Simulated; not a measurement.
# SiC (honeycomb monolayer): the gap up the ladder of methods

What gap does each level of theory give for SiC (honeycomb monolayer), and in what time?

Calculated with an electronic-structure code; density functionals, hybrids and G0W0, plane waves, PAW.

### Step 1. The starting structure

The cell holds 2 atoms: 1 Si and 1 C. Its edges and angles: a = 3.097 Å, b = 3.097 Å, c = 23.200 Å, α = 90.0°, β = 90.0°, γ = 120.0°. Vacuum lies along c.

The structure was relaxed with PBE. The runs that relaxed it are not among those shown. The default PAW set here is soft_2. Its files were made with PBE. The Coulomb interaction is cut off across the vacuum.

### Step 2. PBE on the 9×9×1 mesh

Levels along a band path and on the mesh show where this functional puts the band edges.

This step: DFT, PBE, plane waves, PAW.

Input file input.yaml:

```yaml
crystal:
  lattice:
    - [3.0965798456, 0.0, 0.0]
    - [-1.5482899228, 2.6817168112, 0.0]
    - [0.0, 0.0, 23.2]
  atoms:
    - { symbol: Si, position: [0.3333333333, 0.6666666667, 0.4999996192] }
    - { symbol: C, position: [0.6666666667, 0.3333333333, 0.5000003808] }
  periodic: [true, true, false]
kpoints:
  mp_grid: { grid: [9, 9, 1] }
  band_path:
    path:
      - [0, 0, 0]
      - [0.5, 0, 0]
      - [0.3333333333333, 0.3333333333333, 0]
      - [0, 0, 0]
    npoints: 10
hamiltonian:
  xc: pbe
scf:
  occupations: { method: fermi_dirac, width: 0.02 }
  n_extra_bands: 4
output:
  eigenvalues: true
  write_density: true
  write_potential: true
  elf: true
  volumetric_format: npy
```

Run with:

```sh
> dft run input.yaml --threads 3 --pin off --max-ram 64512MiB --backend cuda --events-out ev --progress --plain --runs-dir out --devices 1 --max-vram 24GiB  # rebuilt from the run's record
```

Numbers of over 12 decimals in the logs are rounded to 6 here.

The program printed:

```text
Warning: the atoms were moved onto the symmetric positions of the space group found under crystal.symmetry.tolerance 1.0e-5 (fractional; no operation is sought that the atoms, as they stand in a round, miss by more than twice it, and no atom is moved by as much as it), and the run uses the moved positions. Before a round's move an operation carried an atom to 1.77e-5 Å from where it should land, the largest such dist [...]
scf.n_extra_bands = 4 over 4 filled bands (N_el = 8.0): the run solves 8 bands
GPUs: using 1 of 1 available (devices: 1).
Engine: dft, x86_64-unknown-linux-gnu
Pseudopotentials: kind: paw
Pseudopotential: Si, paw, valence charge 4, recommended cutoff 420 eV (normal), Si.paw
Pseudopotential: C, paw, valence charge 4, recommended cutoff 420 eV (normal), C.paw
Functional definition: PBE
  parameter kappa = 0.804
  parameter beta = 0.066725
  exchange = pbe_x(kappa = kappa, mu = beta*pi^2/3)
  correlation = pbe_c(beta = beta)
device memory: the entry about to start is reckoned to put 1.9 GiB on a device that reports 66.2 GiB free (of which the cap on the GPU budget leaves the run 24.0 GiB)
GPU FFT provider: cuFFT
GPU libraries: cuBLAS 13.8.2, cuFFT 12.4.0, cuSOLVER 12.3.4
Crystal: 2 atoms, lattice volume = 192.656 Å³
Basis set: ecut = 420 eV, 3737 PW (Γ)
Bands: 8, of which v1, the nominal top of the filled ones, is band 4 counted from 1 (3 counted from 0)
Symmetry: 12 space group operations
Space group: P-6m2 (ITA 187), of the structure as read, at distance tolerance 5.8e-5 Å
k-points: 12 of 81 (time reversal used)
Non-local potential: Si, projectors of the file, l = 0: 2, l = 1: 2, l = 2: 2
Non-local potential: C, projectors of the file, l = 0: 2, l = 1: 2, l = 2: 1
PAW form: soft (Blöchl's): semilocal exchange-correlation on the pseudo side does not see the compensation charge
PAW one-centre angular grid: Si, 110 points (default); XC on 64 Gauss nodes
PAW one-centre angular grid: C, 110 points (default); XC on 64 Gauss nodes
Initial density: superposition of atomic densities (neutral atoms: chi_scale 0, normalization atom), corrected by the library's trained network
Initial wavefunctions: pseudopotential atomic-orbital guess
GPU buffer pool allocated for 92160 grid points (all kernels)
GPU transforms: local potential and band sums: pruned to the plane-wave sphere, on 24×24×160
Functional: x = pbe(κ = 0.804, μ = 0.219515), c = pbe(β = 0.066725)
SCF iter   1: F=—  HF=-886.151596 eV  |F-HF|=—  |Δ(HF+E_count)|=         —  Δρ=1.12e-3  dr2=2.45e-3  ethr=1.77e-3  ⟨swp⟩=10.4  Hψ=1206  notcnv=0
preconditioner: auto → none  [insulator: Δε(μ)=2.550 eV  Ē_g=11.377 eV  σ=0.020 eV  W_gap=1.00  n_scr=10 (ndim 8)  ℏωp=7.6 eV  f_vac=0.786  D(μ)=0.00/eV (n_scr^D=0)  ε∞_Penn≈1.4]
SCF iter   2: F=—  HF=-886.152609 eV  |F-HF|=—  |Δ(HF+E_count)|=   1.01e-3  Δρ=5.22e-4  dr2=5.92e-4  ethr=3.06e-5  ⟨swp⟩=4.2  Hψ=359  notcnv=0
SCF iter   3: F=—  HF=-886.153095 eV  |F-HF|=—  |Δ(HF+E_count)|=   4.86e-4  Δρ=3.86e-4  dr2=3.29e-4  ethr=7.39e-6  ⟨swp⟩=3.2  Hψ=217  notcnv=0
SCF iter   4: F=—  HF=-886.153065 eV  |F-HF|=—  |Δ(HF+E_count)|=   2.93e-5  Δρ=7.81e-5  dr2=8.93e-6  ethr=4.12e-6  ⟨swp⟩=3.6  Hψ=213  notcnv=0
SCF iter   5: F=—  HF=-886.153089 eV  |F-HF|=—  |Δ(HF+E_count)|=   2.34e-5  Δρ=1.79e-5  dr2=5.22e-7  ethr=1.12e-7  ⟨swp⟩=3.1  Hψ=213  notcnv=0
SCF iter   6: F=-886.153090 eV  HF=-886.153090 eV  |F-HF|=3.77e-9  |Δ(HF+E_count)|=   1.36e-6  Δρ=3.06e-6  dr2=2.12e-8  ethr=1.25e-9  ⟨swp⟩=9.5  Hψ=581  notcnv=0
SCF 1 converged in 6 iterations: F = -886.153090 eV  dr2 = 2.12e-8
[...]
device memory: the entry about to start is reckoned to put 0.8 GiB on a device that reports 65.1 GiB free (of which the cap on the GPU budget leaves the run 24.0 GiB)
NSCF: frozen V_eff on 31 k-points, pencils in batches of 32, up to order 40
WARN: The output density's exchange-correlation potential varies sharply where the density is thin. Do not read a vacuum level from v_tot or v_xc, or from such a field of the output density. On a cell that repeats whose density bears no net charge and no dipole along the vacuum's axis use v_es (v_loc + v_h of the components); under efield.dipole_correction with no amplitude use v_es + v_field, which holds any externa [...]
SCF converged after 6 iterations
Free energy (F): -886.153090 eV
Harris-Foulkes:  -886.153090 eV  (|F-HF|=3.77e-9)
Internal energy: -886.153090 eV  (E = F + TS)
E sigma→0 (E₀):  -886.153090 eV
Fermi energy:    -3.755550 eV
--- Per-component energies (eV) ---
  E_band       = -85.101998
  E_kinetic    = 131.427323
  E_local      = -3743.793777  (includes V_loc(G=0)·N_el)
  E_nonlocal   = 52.682434
  E_hartree    = 1795.050807
  E_xc         = -103.406448
  E_vxc        = -106.393882  (∫ρ·V_xc dr)
  E_paw        = -612.032325  (= ΣΔE_a)
  E_vpaw       = -9.123425  (= ΣTr[D̂ρ^β])
  E_aug_tail   = 0.000014  (compensation charges beyond the density's cutoff)
  E_ewald      = 1593.918881
  E_smearing   = -0.000000  (= −TS)
  E_closure    = -0.000000  (closes the sum)
  Σ components = -886.153090   (vs F -886.153090, Δ=0.00e0)
--- Band table (eV; the first three rows and the last of 12) ---
  k-point 0: bands = ["-18.7160", "-8.7910", "-6.3637", "-6.3637", "-1.9670 (-1.9670°)", "-0.3157 (-0.3272°)", "0.2540", "0.8108"]
  k-point 1: bands = ["-18.5135", "-8.5787", "-7.2129", "-6.5959", "-1.6481 (-1.6481°)", "-0.0859 (-0.0956°)", "0.5250", "1.0393"]
  k-point 2: bands = ["-17.9191", "-9.0393", "-7.9556", "-7.1018", "-1.0160", "0.4359 (0.4336°)", "0.6945", "1.4551"]
  k-point 11: bands = ["-15.1768", "-12.2980", "-10.6829", "-5.0305", "-2.4718", "1.8836", "2.1920", "3.7739"]
  ° read free of the cell's end (the report's vacuum.weakly_bound_levels)
```

The job ended after 3.4 s (1 × NVIDIA H100 80GB HBM3 (shared by 3 runs) with 3 threads of AMD EPYC 7R13 (Zen 3), shared host; peak memory 0.95 GiB).

This step gave:

```
filled bands                    : 4
gap                             : 2.544 eV
valence top at                  : K
conduction bottom at            : M
least direct gap                : 2.559 eV
cell height                     : 23.20 Å
thickness between outer atoms   : 0 Å
ionisation potential (top face) : 5.030 eV
electron affinity (top face)    : 2.486 eV
```

Over mesh and path the gap is 2.544 eV, from k = (0.333, 0.333, 0.000) to k = (0.500, 0.000, 0.000). The least direct gap found is 2.559 eV, at k = (0.333, 0.333, 0.000). On the 9×9×1 mesh alone the same run gives 2.559 eV, so that mesh misses an edge of PBE: 2.559 − 2.544 = +0.015 eV. The program's warnings for this run: structure snapped to symmetry; xc potential rough in thin density.

### Step 3. HSE06 on the 9×9×1 mesh

HSE06 mixes in a quarter of exact exchange at short range.

This step: DFT, HSE06, plane waves, PAW.

Input file input.yaml:

```yaml
crystal:
  lattice:
    - [3.0965798456, 0.0, 0.0]
    - [-1.5482899228, 2.6817168112, 0.0]
    - [0.0, 0.0, 23.2]
  atoms:
    - { symbol: Si, position: [0.3333333333, 0.6666666667, 0.4999996192] }
    - { symbol: C, position: [0.6666666667, 0.3333333333, 0.5000003808] }
  periodic: [true, true, false]
kpoints:
  mp_grid: { grid: [9, 9, 1] }
  band_path:
    path: [[0.0, 0.0, 0.0], [0.5, 0.0, 0.0], [0.3333333333, 0.3333333333, 0.0]]
    npoints: 1
hamiltonian:
  xc: hse06
scf:
  occupations: { method: fixed }
  n_extra_bands: 4
  convergence: { dr2_threshold: 1.0e-10 }
output:
  eigenvalues: true
```

The program printed:

```text
[...]
GPUs: using 1 of 1 available (devices: 1).
[...]
davidson cushion auto → on  (no smearing: the cushion is to keep the highest requested band from converging to the state above it; pin scf.eigensolver.cushion to override)
[...]
GPU FFT provider: cuFFT
GPU libraries: cuBLAS 13.8.2, cuFFT 12.4.0, cuSOLVER 12.3.4
Crystal: 2 atoms, lattice volume = 192.656 Å³
Basis set: ecut = 420 eV, 3737 PW (Γ)
Bands: 8, of which v1, the nominal top of the filled ones, is band 4 counted from 1 (3 counted from 0)
Symmetry: 12 space group operations
[...]
k-points: 12 of 81 (time reversal used)
[...]
GPU buffer pool allocated for 92160 grid points (all kernels)
[...]
SCF iter   1: F=—  HF=-886.146040 eV  |F-HF|=—  |Δ(HF+E_count)|=         —  Δρ=1.04e-3  dr2=2.28e-3  ethr=1.77e-3  ⟨swp⟩=14.2  Hψ=745  notcnv=1
[...]
SCF iter   5: F=-886.650841 eV  HF=-886.650841 eV  |F-HF|=5.23e-12  |Δ(HF+E_count)|=  5.57e-11  Δρ=1.51e-7  dr2=4.15e-11  ethr=3.06e-12  ⟨swp⟩=5.2  Hψ=360  notcnv=0  defer=16
SCF 3 converged in 5 iterations: F = -886.650841 eV  dr2 = 4.15e-11
hybrid outer 2: dexx = +1.449e-7 eV, tail = 7.15e-10 eV, Δε = 2.00e-3 eV (about 3.13e-5 eV left of the loop's levels)
[...]
NSCF: frozen V_eff on 3 k-points
hybrid SCF converged: 2 outer / 11 inner (+2 warm-up), last move |dexx| = 1.45e-7 eV, tail = 7.15e-10 eV
Stability not checked: this state was not tested for a lower state beside it, because the functional holds exact exchange (a hybrid, or Hartree-Fock), whose exchange loop this test does not read (fock_operator; see scf.lower_state_search)
Free energy (F): -886.650841 eV
Frozen-core exchange: fock
[...]
Internal energy: -886.650841 eV  (E = F + TS)
E sigma→0 (E₀):  -886.650841 eV
Fermi energy:    -5.491366 eV
[...]
--- Band table (eV; the first three rows and the last of 12) ---
[...]
the weakly bound empty levels are not read free of the cell's end (exact_exchange)
```

It took 8.7 s on 1 × NVIDIA H100 80GB HBM3 (shared by 3 runs) with 3 threads; peak memory 1.4 GiB; 13 s of CPU time.

This step gave:

- gap: 3.340 eV
- valence top at: K
- conduction bottom at: M
- least direct gap: 3.400 eV
- cell height: 23.20 Å
- thickness between outer atoms: 0 Å
- ionisation potential (top face): 5.491 eV
- electron affinity (top face): 2.152 eV
- exact-exchange fraction: 0.25

Over mesh and listed points the gap is 3.340 eV, from k = (0.333, 0.333, 0.000) to k = (0.500, 0.000, 0.000). The least direct gap found is 3.400 eV, at k = (0.333, 0.333, 0.000). On the 9×9×1 mesh alone the same run gives 3.398 eV, so that mesh misses an edge of HSE06: 3.398 − 3.340 = +0.058 eV. HSE06 against PBE: 3.340 − 2.544 = +0.796 eV, with the same mesh, files and cutoff, and both edges at the same k points. The program's warnings for this run: structure snapped to symmetry.

### Step 4. PBE0 on the 9×9×1 mesh

PBE0 mixes in a quarter of exact exchange at all distances.

This step: DFT, PBE0, plane waves, PAW.

input.yaml: that of step 3 with these lines changed.

```diff
@@ -15,3 +15,3 @@
 hamiltonian:
-  xc: hse06
+  xc: pbe0
 scf:
@@ -19,4 +19,7 @@
   n_extra_bands: 4
-  convergence: { dr2_threshold: 1.0e-10 }
 output:
   eigenvalues: true
+  write_density: true
+  write_potential: true
+  elf: true
+  volumetric_format: npy
```

The program printed:

```text
[...]
GPUs: using 1 of 1 available (devices: 1).
[...]
GPU FFT provider: cuFFT
GPU libraries: cuBLAS 13.8.2, cuFFT 12.4.0, cuSOLVER 12.3.4
Crystal: 2 atoms, lattice volume = 192.656 Å³
Basis set: ecut = 420 eV, 3737 PW (Γ)
Bands: 8, of which v1, the nominal top of the filled ones, is band 4 counted from 1 (3 counted from 0)
Symmetry: 12 space group operations
[...]
k-points: 12 of 81 (time reversal used)
[...]
SCF 3 converged in 3 iterations: F = -886.876756 eV  dr2 = 7.72e-8
[...]
Free energy (F): -886.876756 eV
Frozen-core exchange: fock
[...]
Internal energy: -886.876756 eV  (E = F + TS)
E sigma→0 (E₀):  -886.876756 eV
Fermi energy:    -5.842173 eV
[...]
--- Band table (eV; the first three rows and the last of 12) ---
[...]
the weakly bound empty levels are not read free of the cell's end (exact_exchange)
```

Elapsed: 8.3 s, on 1 × NVIDIA H100 80GB HBM3 (shared by 3 runs) with 3 threads; peak memory 1.4 GiB; 12 s of CPU time.

Numbers from this step:

```yaml
gap: 4.039 eV
valence_top_at: K
conduction_bottom_at: M
least_direct_gap: 4.097 eV
ionisation_potential_top_face: 5.842 eV
electron_affinity_top_face: 1.804 eV
exact_exchange_fraction: 0.25
```

Over mesh and listed points the gap is 4.039 eV, from k = (0.333, 0.333, 0.000) to k = (0.500, 0.000, 0.000). The least direct gap found is 4.097 eV, at k = (0.333, 0.333, 0.000). On the 9×9×1 mesh alone the same run gives 4.097 eV, so that mesh misses an edge of PBE0: 4.097 − 4.039 = +0.058 eV. PBE0 against HSE06: 4.039 − 3.340 = +0.699 eV, with the same mesh, files and cutoff, and both edges at the same k points. The program's warnings for this run: structure snapped to symmetry; xc potential rough in thin density.

### Step 5. G0W0@PBE, 9×9×1 mesh, 504 empty bands, screening to 110 eV

G0W0 replaces the xc potential by a self-energy built once from the orbitals of the start. Levels are corrected in the window of bands that the input names, at points of the mesh.

This step: G0W0 on PBE, plane waves, PAW.

Input file input.yaml:

```yaml
crystal:
  lattice:
    - [3.0965798456, 0.0, 0.0]
    - [-1.5482899228, 2.6817168112, 0.0]
    - [0.0, 0.0, 23.2]
  atoms:
    - { symbol: Si, position: [0.3333333333, 0.6666666667, 0.4999996192] }
    - { symbol: C, position: [0.6666666667, 0.3333333333, 0.5000003808] }
  periodic: [true, true, false]
kpoints:
  mp_grid: { grid: [9, 9, 1] }
hamiltonian:
  xc: pbe
scf:
  occupations: { method: fixed }
  convergence: { dr2_threshold: 1.0e-10 }
gw:
  n_empty_bands: 504
  ecut_chi: 110.0
  qp_bands: [v2, c2]
  qp_kpoints: band_edges
  screening: { model: contour_deformation }
```

The program printed:

```text
[...]
GPUs: using 1 of 1 available (devices: 1).
[...]
GPU FFT provider: cuFFT
GPU libraries: cuBLAS 13.8.2, cuFFT 12.4.0, cuSOLVER 12.3.4
Crystal: 2 atoms, lattice volume = 192.656 Å³
Basis set: ecut = 420 eV, 3737 PW (Γ)
Bands: 8, of which v1, the nominal top of the filled ones, is band 4 counted from 1 (3 counted from 0)
Symmetry: 12 space group operations
[...]
1     6     -0.0870    -0.8757    -1.3357    -2.4092  0.8805     0.1115     0.1108  root
[...]
11     3    -10.6828   -18.5858     3.7348   -13.8838  0.6583   -11.6982   -11.6501  root
    11     4     -5.0304   -15.3490     1.1509   -13.3595  0.7354    -5.8878    -5.8690  root
    11     5     -2.4717    -6.6302    -3.4738   -10.7401  0.7540    -1.8248    -1.8357  root
    11     6      1.8836    -3.1345    -3.7288    -7.4327  0.8111     2.4444     2.4530  root
[key lines of the parts left out:]
SCF converged after 8 iterations
Free energy (F): -886.153090 eV
Fermi energy:    -5.030401 eV
```

Wall time 23 s (1 × NVIDIA H100 80GB HBM3 (shared by 3 runs) with 3 threads); peak memory 2.1 GiB; 28 s of CPU time.

Numbers from this step:

```
bands summed                                    : 508
plane waves in the screening matrix             : 525
G0W0 gap over the corrected points              : 4.033 eV
k of the valence top                            : 0.3333, 0.3333, 0
k of the conduction bottom                      : 0.3333, 0.3333, 0
starting gap on the mesh                        : 2.559 eV
Z at the valence top                            : 0.7354
Z at the conduction bottom                      : 0.7540
least direct G0W0 gap over the corrected points : 4.033 eV
```

Over 9 of 12 irreducible mesh points the G0W0 gap is 4.033 eV, direct, at k = (0.333, 0.333, 0.000). The PBE gap of this run on the mesh is 2.559 eV. The two states that bound the G0W0 gap lie that far apart at the start, so the correction of the gap is 4.033 − 2.559 = +1.474 eV. The program's warnings for this run: structure snapped to symmetry.

(Part 1 of 2 ends here.)

[Paths, hosts, dates, memory and timing lines, banners, echoed tables and standing remarks are left out of the program output.]

[Logs are printed without paths, hosts, clocks, repeated set-up lines and the standing remarks that a program may print on its own settings, such as how far it seeks lower states.]

[Runs of the session that timed out or met a known fault of the program may be left out.]

[Cells called generated may have been cut or substituted from an entry of the Crystallography Open Database or the Materials Project.]

[Hosts, paths, dates, database ids (printed as entryN), source tags and the programs' standing remarks are cut or masked in the printed files.]
